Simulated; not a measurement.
# Na on Au(111): change of the work function, part 3 of 5

How does Na on the hcp site change the work function of Au(111) as the layer fills?

Plane-wave DFT, RPBE, built-in PAW.

So far, work function, upper face (eV): step 2 (the clean slab) 5.04; step 3 (37 atoms, coverage 0.111 ML, cell 3x3) 2.82.

## 4. Adsorbate added, k-mesh 6×6×1, coverage 0.25 ML

System of this step: Na/Au(111). The cell holds 17 atoms: 16 Au and 1 Na. Cell: a = 5.770 Å, b = 5.770 Å, c = 28.140 Å, α = 90.0°, β = 90.0°, γ = 60.0°. Vacuum lies along c.

Another coverage, to see how the dipoles act on each other as their distance changes.

The input, input.yaml:

```yaml
crystal:
  lattice:
    - [5.7699913344, 0.0, 0.0]
    - [2.8849956672, 4.9969590752, 0.0]
    - [0.0, 0.0, 28.1399060113]
  atoms:
    - { symbol: Au, position: [0.0, 0.0, 0.3198304926] }
    - { symbol: Au, position: [0.1666666667, 0.1666666667, 0.4035404061] }
    - { symbol: Au, position: [0.3333333333, 0.3333333333, 0.4924601668] }
    - { symbol: Au, position: [0.0, 0.0, 0.5842806529] }
    - { symbol: Au, position: [0.0, 0.5, 0.3198304926] }
    - { symbol: Au, position: [0.1666666667, 0.6666666667, 0.4035404061] }
    - { symbol: Au, position: [0.3333333333, 0.8333333333, 0.4924601668] }
    - { symbol: Au, position: [0.0, 0.5, 0.5842806529] }
    - { symbol: Au, position: [0.5, 0.0, 0.3198304926] }
    - { symbol: Au, position: [0.6666666667, 0.1666666667, 0.4035404061] }
    - { symbol: Au, position: [0.8333333333, 0.3333333333, 0.4924601668] }
    - { symbol: Au, position: [0.5, 0.0, 0.5842806529] }
    - { symbol: Au, position: [0.5, 0.5, 0.3198304926] }
    - { symbol: Au, position: [0.6666666667, 0.6666666667, 0.4035404061] }
    - { symbol: Au, position: [0.8333333333, 0.8333333333, 0.4924601668] }
    - { symbol: Au, position: [0.5, 0.5, 0.5842806529] }
    - { symbol: Na, position: [0.3333333333, 0.3333333333, 0.6801695074] }
kpoints:
  mp_grid: { grid: [6, 6, 1] }
hamiltonian:
  xc: rpbe
scf:
  occupations: { method: fermi_dirac, width: 0.1 }
  convergence: { dr2_threshold: 1.0e-08 }
efield:
  axis: 3
  dipole_correction: true
  ramp_position: 0.97
  ramp_width: 0.06
relax:
  f_tol: 0.02
  max_steps: 60
  constraints: [{ sites: [0, 1, 4, 5, 8, 9, 12, 13] }]
output:
  bader: true
  dos: { projected: true, e_range: [-8, 4] }
  write_potential: true
  write_density: true
  volumetric_format: npy
  elf: true
```

On the command line:

```console
dft run input.yaml --threads 4 --pin off --max-ram 12288MiB --backend cpu --events-out ev --progress --plain --runs-dir out
```

Numbers of over 12 decimals in the logs are rounded to 6 here.

The program printed:

```text
[...]
Crystal: 17 atoms, lattice volume = 811.341 Å³
Basis set: ecut = 420 eV, 15959 PW (Γ), exchange–correlation on 80×80×384 points (8 copies of the dense FFT grid, shifted against one another)
Bands: 188, of which v1, the nominal top of the filled ones, is band 157 counted from 1 (156 counted from 0)
Symmetry: 6 space group operations
[...]
k-points: 7 of 36 (time reversal used)
[...]
SCF iter   1: F=—  HF=-212103.668447 eV  |F-HF|=—  |Δ(HF+E_count)|=         —  Δρ=3.97e-3  dr2=6.12e0  ethr=1.77e-3  p=0.592 e·Å  D=1.32e-1 V/Å  ΔV_dip=-3.72 eV  dr2_dipole=2.15e0  V_vac-E_F(+/−)=0.89/4.61 eV  ⟨swp⟩=6.3  Hψ=5116  notcnv=0  defer=59
[...]
SCF iter  13: F=-212103.418013 eV  HF=-212103.418013 eV  |F-HF|=5.53e-10  |Δ(HF+E_count)|=   1.39e-8  Δρ=2.44e-7  dr2=3.44e-9  ethr=3.19e-12  p=0.498 e·Å  D=1.11e-1 V/Å  ΔV_dip=-3.13 eV  dr2_dipole=2.64e-10  V_vac-E_F(+/−)=1.87/5.00 eV  ⟨swp⟩=15.6  Hψ=9447  notcnv=0
SCF 1 converged in 13 iterations: F = -212103.418013 eV  dr2 = 3.44e-9
[...]
relax step   1: F+E_penalty+E_count = -212103.41801311 eV  Δ(F+E_penalty+E_count) = +0.000e0 eV  max|allowed force component| = 5.768e-1 eV/Å  Δτ_max = 0.0000 Å  (13 SCF iters, accepted)
[...]
SCF iter  11: F=-212103.501443 eV  HF=-212103.501443 eV  |F-HF|=1.78e-9  |Δ(HF+E_count)|=   4.55e-8  Δρ=4.69e-7  dr2=6.30e-9  ethr=3.19e-12  p=0.522 e·Å  D=1.16e-1 V/Å  ΔV_dip=-3.27 eV  dr2_dipole=5.14e-11  V_vac-E_F(+/−)=1.74/5.01 eV  ⟨swp⟩=14.0  Hψ=9199  notcnv=0
SCF 2 converged in 11 iterations: F = -212103.501443 eV  dr2 = 6.30e-9
[...]
relax step   2: F+E_penalty+E_count = -212103.50144294 eV  Δ(F+E_penalty+E_count) = -8.343e-2 eV  max|allowed force component| = 4.737e-1 eV/Å  Δτ_max = 0.1945 Å  (11 SCF iters, accepted)
SCF iter   1: F=—  HF=-212103.558362 eV  |F-HF|=—  |Δ(HF+E_count)|=         —  Δρ=1.24e-3  dr2=1.60e-2  ethr=1.83e-4  p=0.522 e·Å  D=1.16e-1 V/Å  ΔV_dip=-3.27 eV  dr2_dipole=2.26e-5  V_vac-E_F(+/−)=1.75/5.02 eV  ⟨swp⟩=4.9  Hψ=3144  notcnv=0  defer=104
[...]
SCF iter  10: F=-212103.556518 eV  HF=-212103.556518 eV  |F-HF|=3.78e-10  |Δ(HF+E_count)|=  5.24e-10  Δρ=2.05e-7  dr2=5.23e-10  ethr=3.19e-12  p=0.542 e·Å  D=1.21e-1 V/Å  ΔV_dip=-3.40 eV  dr2_dipole=7.23e-11  V_vac-E_F(+/−)=1.61/5.01 eV  ⟨swp⟩=13.9  Hψ=8954  notcnv=0
SCF 3 converged in 10 iterations: F = -212103.556518 eV  dr2 = 5.23e-10
relax step   3: F+E_penalty+E_count = -212103.55651762 eV  Δ(F+E_penalty+E_count) = -5.507e-2 eV  max|allowed force component| = 1.637e-1 eV/Å  Δτ_max = 0.1949 Å  (10 SCF iters, accepted)
[...]
relax step   4: F+E_penalty+E_count = -212103.56467873 eV  Δ(F+E_penalty+E_count) = -8.161e-3 eV  max|allowed force component| = 2.434e-2 eV/Å  Δτ_max = 0.0713 Å  (9 SCF iters, accepted)
SCF iter   1: F=—  HF=-212103.563961 eV  |F-HF|=—  |Δ(HF+E_count)|=         —  Δρ=2.33e-4  dr2=3.70e-4  ethr=1.38e-6  p=0.540 e·Å  D=1.20e-1 V/Å  ΔV_dip=-3.39 eV  dr2_dipole=7.41e-6  V_vac-E_F(+/−)=1.62/5.01 eV  ⟨swp⟩=3.0  Hψ=2683  notcnv=0  defer=113
[...]
SCF iter   7: F=-212103.564815 eV  HF=-212103.564815 eV  |F-HF|=4.19e-9  |Δ(HF+E_count)|=   4.34e-9  Δρ=4.77e-7  dr2=5.21e-9  ethr=3.19e-12  p=0.540 e·Å  D=1.20e-1 V/Å  ΔV_dip=-3.39 eV  dr2_dipole=1.62e-10  V_vac-E_F(+/−)=1.62/5.01 eV  ⟨swp⟩=12.3  Hψ=9260  notcnv=0
SCF 5 converged in 7 iterations: F = -212103.564815 eV  dr2 = 5.21e-9
relax step   5: F+E_penalty+E_count = -212103.56481452 eV  Δ(F+E_penalty+E_count) = -1.358e-4 eV  max|allowed force component| = 8.674e-3 eV/Å  Δτ_max = 0.0139 Å  (7 SCF iters, accepted)
[...]
SCF converged after 7 iterations
Free energy (F): -212103.564815 eV
[...]
Internal energy: -212103.286753 eV  (E = F + TS)
E sigma→0 (E₀):  -212103.425784 eV
Entropy (-TS):   -0.278062 eV (-16.357 meV/atom)
Fermi energy:    4.953670 eV
Dipole field:    D = 0.120372 V/Å  (p = 0.539717 e·Å, saw-weighted, corrected)
Work function:   Φ+ = 1.6184 eV   Φ− = 5.0056 eV
[...]
--- Forces (eV/Å), atoms counted from 1 ---
  atom   1  Au    -0.00000000     0.00000000    -0.73614469
  atom   2  Au    -0.01152065    -0.00665145     0.73459755
  atom   3  Au    -0.00000000    -0.00000000    -0.00867357
  atom   4  Au    -0.00000000    -0.00000000     0.00025072
  atom   5  Au    -0.00255483     0.00147503    -0.71683686
  atom   6  Au     0.00000000     0.01330290     0.73459755
  atom   7  Au    -0.00199060     0.00114927    -0.00076091
  atom   8  Au    -0.00286806     0.00165588     0.00074204
  atom   9  Au    -0.00000000    -0.00295007    -0.71683686
  atom  10  Au     0.01152065    -0.00665145     0.73459755
  atom  11  Au     0.00000000    -0.00229855    -0.00076091
  atom  12  Au     0.00000000    -0.00331176     0.00074204
  atom  13  Au     0.00255483     0.00147503    -0.71683686
  atom  14  Au     0.00000000     0.00000000     0.69204953
  atom  15  Au     0.00199060     0.00114927    -0.00076091
  atom  16  Au     0.00286806     0.00165588     0.00074204
  atom  17  Na     0.00000000     0.00000000    -0.00071333
  max |Σ_I F_I| component: 5.89e-6 eV/Å
--- Band table (eV; the first three rows and the last of 7) ---
  k-point 0: bands = [... 153 lower, 5.0213, 5.0617, 5.0617, 5.5730, 5.8973, 5.9547, 5.9547, 6.2918, ... 27 higher]
  k-point 1: bands = [... 153 lower, 4.1010, 4.9824, 5.0341, 5.0641, 5.2318, 5.5350, 5.5704, 5.8278, ... 27 higher]
  k-point 2: bands = [... 153 lower, 3.8979, 4.3010, 5.0125, 5.0198, 5.4877, 5.5237, 5.7391, 5.9422, ... 27 higher]
  k-point 6: bands = [... 153 lower, 2.9080, 3.6762, 3.7012, 3.7418, 5.4619, 5.4974, 5.5304, 6.5762, ... 27 higher]
--- Relaxed structure (5 steps of the walk, 5 accepted, 0 SCFs on fresh bases) ---
  F+E_penalty+E_count = -212103.56481452 eV   max|allowed force component| = 8.674e-3 eV/Å
  atoms:
    - { symbol: Au, position: [1.3061447348317429e-17, 1.3061447348317424e-17, 0.319830] }
    - { symbol: Au, position: [0.166667, 0.166667, 0.4035404061] }
    - { symbol: Au, position: [0.333333, 0.333333, 0.493119] }
    - { symbol: Au, position: [2.192912193741164e-17, 1.3061447348317427e-17, 0.596564] }
    - { symbol: Au, position: [0.0, 0.5, 0.319830] }
    - { symbol: Au, position: [0.166667, 0.666667, 0.4035404061] }
    - { symbol: Au, position: [0.332390, 0.833805, 0.493681] }
    - { symbol: Au, position: [-0.00309218, 0.501546, 0.586283] }
    - { symbol: Au, position: [0.5, 1.3061447348317424e-17, 0.319830] }
    - { symbol: Au, position: [0.666667, 0.166667, 0.4035404061] }
    - { symbol: Au, position: [0.833805, 0.332390, 0.493681] }
    - { symbol: Au, position: [0.501546, -0.00309218, 0.586283] }
    - { symbol: Au, position: [0.5, 0.5, 0.319830] }
    - { symbol: Au, position: [0.666667, 0.666667, 0.4035404061] }
    - { symbol: Au, position: [0.833805, 0.833805, 0.493681] }
    - { symbol: Au, position: [0.501546, 0.501546, 0.586283] }
    - { symbol: Na, position: [0.333333, 0.333333, 0.670744] }
--- Bader charges: 17 sites ---
  site symbol  charge [e]  shift [e]
     0     Au     -0.0209     0.0000
     1     Au      0.0325     0.0000
     2     Au     -0.0071     0.0000
     3     Au     -0.1858     0.0000
     4     Au     -0.0232     0.0000
     5     Au      0.0325     0.0000
     6     Au     -0.0070     0.0000
     7     Au     -0.1946     0.0000
     8     Au     -0.0232     0.0000
     9     Au      0.0325     0.0000
    10     Au     -0.0070     0.0000
    11     Au     -0.1946     0.0000
    12     Au     -0.0232     0.0000
    13     Au      0.0339     0.0000
    14     Au     -0.0070     0.0000
    15     Au     -0.1946     0.0000
    16     Na      0.7566     0.0001
  estimated error of the sums over rays = 4.0e-4 e
```

Run time: 3.2 min. Hardware: 4 threads of Arm Neoverse V1, shared host; peak memory 3.5 GiB.

Step by step:

```tsv
step	energy less that of the first step (eV)	largest force component (eV/Å)
1	0.0000	0.5768
2	-0.0834	0.4737
3	-0.1385	0.1637
4	-0.1467	0.0243
5	-0.1468	0.0087
```

Forces are held to the 6 operations that the run works with; a distortion that breaks them can't arise in this run.

The atoms that moved most (Å):

```tsv
atom	dx	dy	dz	length
Au4	0.000	0.000	0.346	0.346
Na17	0.000	0.000	-0.265	0.265
Au12	0.000	-0.015	0.056	0.058
Au16	0.013	0.008	0.056	0.058
Au8	-0.013	0.008	0.056	0.058
Au11	0.000	-0.005	0.034	0.035
Au7	-0.004	0.002	0.034	0.035
Au15	0.004	0.002	0.034	0.035
```

Numbers from this step:

- energy at zero smearing: -212103.4258 eV
- work function, upper face: 1.618 eV
- work function, lower face: 5.006 eV
- dipole along the normal: 0.5397 e·Å
- step between the vacuum levels: -3.387 eV

Running mean over 2.356 Å of the planar mean; the ramp of the sawtooth is left out. Electron's electrostatic potential energy less the Fermi level against z:

```tsv
z (Å)	electron's electrostatic potential energy less the Fermi level (eV)
3.5	5.01
4.0	5.01
4.5	5.00
5.0	5.00
5.5	4.99
6.0	4.94
6.5	4.75
7.0	3.94
7.5	0.993
8.0	-3.51
8.5	-7.14
9.0	-8.33
9.5	-8.60
10.0	-8.69
10.5	-8.75
11.0	-8.77
11.5	-8.62
12.0	-7.86
12.5	-7.17
13.0	-7.37
13.5	-8.21
14.0	-8.36
14.5	-7.39
15.0	-5.95
15.5	-5.90
16.0	-7.27
16.5	-8.11
17.0	-7.55
17.5	-5.05
18.0	-1.78
18.5	0.488
19.0	0.827
19.5	0.643
20.0	0.863
20.5	1.30
21.0	1.47
21.5	1.54
22.0	1.57
22.5	1.59
23.0	1.61
23.5	1.61
24.0	1.61
24.5	1.62
25.0	1.62
```

The density of states has structure finer than the step of the table below, so its rows give means over 0.5 eV, whole bins alone (the curve runs from -8 to 1.98 eV). Peaks (eV: height): -4.63: 77.5, -4.12: 56.6, -4.00: 55.2, -3.16: 76.6, -3.10: 58.9, -2.26: 60.0, -2.11: 57.8.

Density of states against energy, zero at the Fermi level; means over each step:

energy (eV), density of states (states/eV a cell) and a bar:
```
     -7.5        2.5 
     -7.0        3.7 #
     -6.5       13.3 ########
     -6.0       27.6 ###################
     -5.5       21.1 ##############
     -5.0       30.2 #####################
     -4.5       40.9 #############################
     -4.0       42.6 ##############################
     -3.5       32.3 ######################
     -3.0       42.0 ##############################
     -2.5       41.3 #############################
     -2.0       35.2 ########################
     -1.5        7.9 ####
     -1.0        6.0 ###
     -0.5        3.1 
      0.0        8.4 ####
      0.5        4.8 ##
      1.0        4.3 #
      1.5        8.1 ####
```

Projected DOS per atom over height of the atomic layer and energy from the Fermi level. Layers: Au4 Au4 Au4 Au4 Na from below.

Values in states/eV, 22 rows by 5 columns, each cell a mean:
```
0.31 0.35 0.32 0.25 0.25
0.14 0.14 0.14 0.14 0.82
0.15 0.17 0.16 0.17 0.92
0.23 0.18 0.18 0.27 0.33
0.42 0.42 0.41 0.34 0.38
0.16 0.17 0.16 0.15 0.19
0.32 0.22 0.29 0.41 0.14
0.44 0.39 0.37 0.34 0.15
1.76 1.78 1.62 1.24 0.09
2.83 2.57 2.46 2.45 0.07
2.76 1.93 2.35 3.62 0.10
2.15 1.44 2.50 2.76 0.08
2.46 1.60 1.87 2.67 0.08
3.12 2.53 2.46 3.05 0.06
2.04 2.57 2.56 2.38 0.01
1.34 1.48 2.24 1.62 0.01
1.09 1.63 1.49 1.45 0.01
1.76 2.62 1.70 1.00 0.02
0.77 1.46 0.87 0.34 0.02
0.39 0.61 0.34 0.23 0.02
0.15 0.21 0.20 0.11 0.01
0.11 0.19 0.14 0.06 0.01
```
Columns: height of the atomic layer (Å) from 9 to 18.9 (not evenly spaced); rows upwards: energy from the Fermi level (eV) from -7.96 to 1.95.

Electrostatic potential energy in the ca plane at fractional y = 0.332, with atoms of Au and Na within 0.2 Å of it. With pseudopotentials it is smooth inside the atoms' cores, unlike the true potential.

Ten even steps from '0' (-43 eV) to '9' (9 eV), each cell a mean:
```
99988899973126899888999999999999999999999999
99999999830002799999999999999999999999999999
99999999830002799999999999999999999999999999
99998899851004899999999999999999999999999999
99876789986458999877899999999999999999999999
89864579999889998655799999999999999999999999
89864589999889998655799999999999999999999999
99877789985458999877899987889999999999999999
99998999851004899999999732488999999999999999
99999999830002799999998500178999999999999999
99999999830003899999999610278999999999999999
99988899963126999988999865789999999999999999
89865689998789999766899998899999999999999999
89854579999999998645799999999999999999999999
89865689998789999756899999999999999999999999
```
Columns run along c (16.0 Å, from fractional 0.35 to 0.92 of the cell; values clipped at the 3rd and 97th percentile), rows up along a (5.8 Å). Atoms in or near the plane, at fractional coordinates: Au at (0.49, 0.33), Au at (0.49, 0.83), Na at (0.67, 0.33).

ELF in the ca plane at fractional y = 0.332, with atoms of Au and Na within 0.2 Å of it. It is the smooth field of the valence electrons, not physical close to the nuclei.

Ten even steps from '0' (0.00) to '9' (0.72), each cell a mean:
```
22233322346765322333332211100000000000000000
11122222368986422223222110000000000000000000
11122222368986422222222110000000000000000000
21223322357876322233322111000000000000000000
22344432235554222344332211100000000000000000
32355542223332223455433210000111000000000000
32355542223332223455443100000011110000000000
22234432235554222344332023200012210000000000
21223222357876322233320377730002221000000000
11122222368986422223320564760002221000000000
11222222368986422223320576750002221000000000
22233322346765322333331156510002211000000000
32345432233433223444442001000012110000000000
32355542222222223555443210000011100000000000
32345432233433223454433221000000000000000000
```
Columns run along c (16.0 Å, from fractional 0.35 to 0.92 of the cell), rows up along a (5.8 Å). Atoms in or near the plane, at fractional coordinates: Au at (0.49, 0.33), Au at (0.49, 0.83), Na at (0.67, 0.33).

Valence density in the ca plane at fractional y = 0.332, with atoms of Au and Na within 0.2 Å of it. It is the smooth field of the valence electrons, not physical close to the nuclei.

Values in units of 1e0 e/Å³, 8 rows by 16 columns, each cell a mean:
```
0.2 0.3 0.2 2.4 5.4 0.3 0.3 0.2 0.0 0.0 0.0 0.0 0.0 0.0 0.0 0.0
0.1 0.2 0.2 3.6 8.2 0.4 0.2 0.2 0.0 0.0 0.0 0.0 0.0 0.0 0.0 0.0
0.3 0.9 0.4 0.6 1.3 0.2 0.7 0.4 0.1 0.0 0.0 0.0 0.0 0.0 0.0 0.0
0.3 1.3 0.5 0.3 0.5 0.2 1.0 0.6 0.1 0.0 0.0 0.0 0.0 0.0 0.0 0.0
0.2 0.3 0.2 2.5 5.2 0.3 0.3 0.2 1.0 3.7 0.0 0.0 0.0 0.0 0.0 0.0
0.1 0.2 0.2 3.8 8.1 0.4 0.2 0.2 2.2 7.7 0.0 0.0 0.0 0.0 0.0 0.0
0.3 0.9 0.4 0.7 1.3 0.2 0.7 0.4 0.1 0.3 0.0 0.0 0.0 0.0 0.0 0.0
0.3 1.3 0.5 0.3 0.4 0.2 1.1 0.6 0.1 0.0 0.0 0.0 0.0 0.0 0.0 0.0
```
Columns run along c (16.0 Å, from fractional 0.35 to 0.92 of the cell), rows up along a (5.8 Å). Atoms in or near the plane, at fractional coordinates: Au at (0.49, 0.33), Au at (0.49, 0.83), Na at (0.67, 0.33).

The relaxation took 5 steps and lowered the energy by 0.15 eV; the largest force on the free atoms ends at 0.0087 eV/Å.

By hand: a sheet of dipoles makes a step −p/(ε₀A) in the electron's potential. With e/ε₀ = 180.95 V·Å, p = 0.5397 e·Å and A = 28.83 Å², that is −180.95 × (0.5397) / 28.83 = -3.387 eV, and the two vacuum levels of the run differ by -3.387 eV.

The covered face has 1.62 eV, -3.42 eV against the clean one; the bare back face has moved by +0.09 eV, a measure of how thin the slab is.

## 5. Work function against coverage

This step: plane-wave DFT, RPBE, built-in PAW; work function against coverage.

The runs are now put side by side.

This step gave:

| Item | Value |
| --- | --- |
| work function of the clean face | 5.035 eV |
| largest change of the work function | -3.417 eV |

The work function of the covered face by coverage:

```tsv
coverage (adsorbates/nm²)	work function of the covered face (eV)
0.00	5.04
1.54	2.82
3.47	1.62
```

The dipole per adsorbate comes from the change of the cell's dipole. Coverage, by row:

```tsv
coverage (1/nm²)	coverage (ML)	work function (eV)	change (eV)	dipole per adsorbate, positive end outwards (debye)	mean height of the added atoms over the highest substrate atom (Å)
1.541	0.1111	2.816	-2.219	3.876	2.334
3.468	0.25	1.618	-3.417	2.682	2.087
```

[end of part 3 of 5]

[Logs are printed without paths, hosts, clocks, repeated set-up lines and the standing remarks that a program may print on its own settings, such as how far it seeks lower states.]

[Hosts, paths, dates, database ids (printed as entryN), source tags and the programs' standing remarks are cut or masked in the printed files.]

[Maps of the electrostatic potential energy from the program leave out the sawtooth potential of an applied field or a dipole correction, so their vacuum need not be flat; planar profiles and work functions include it.]

[The density of states shown here was stored with 400 of the rows of the run's finer table, so its peaks can read low, often by over a quarter, or be missed, and its means over a window can be off by a tenth or more.]
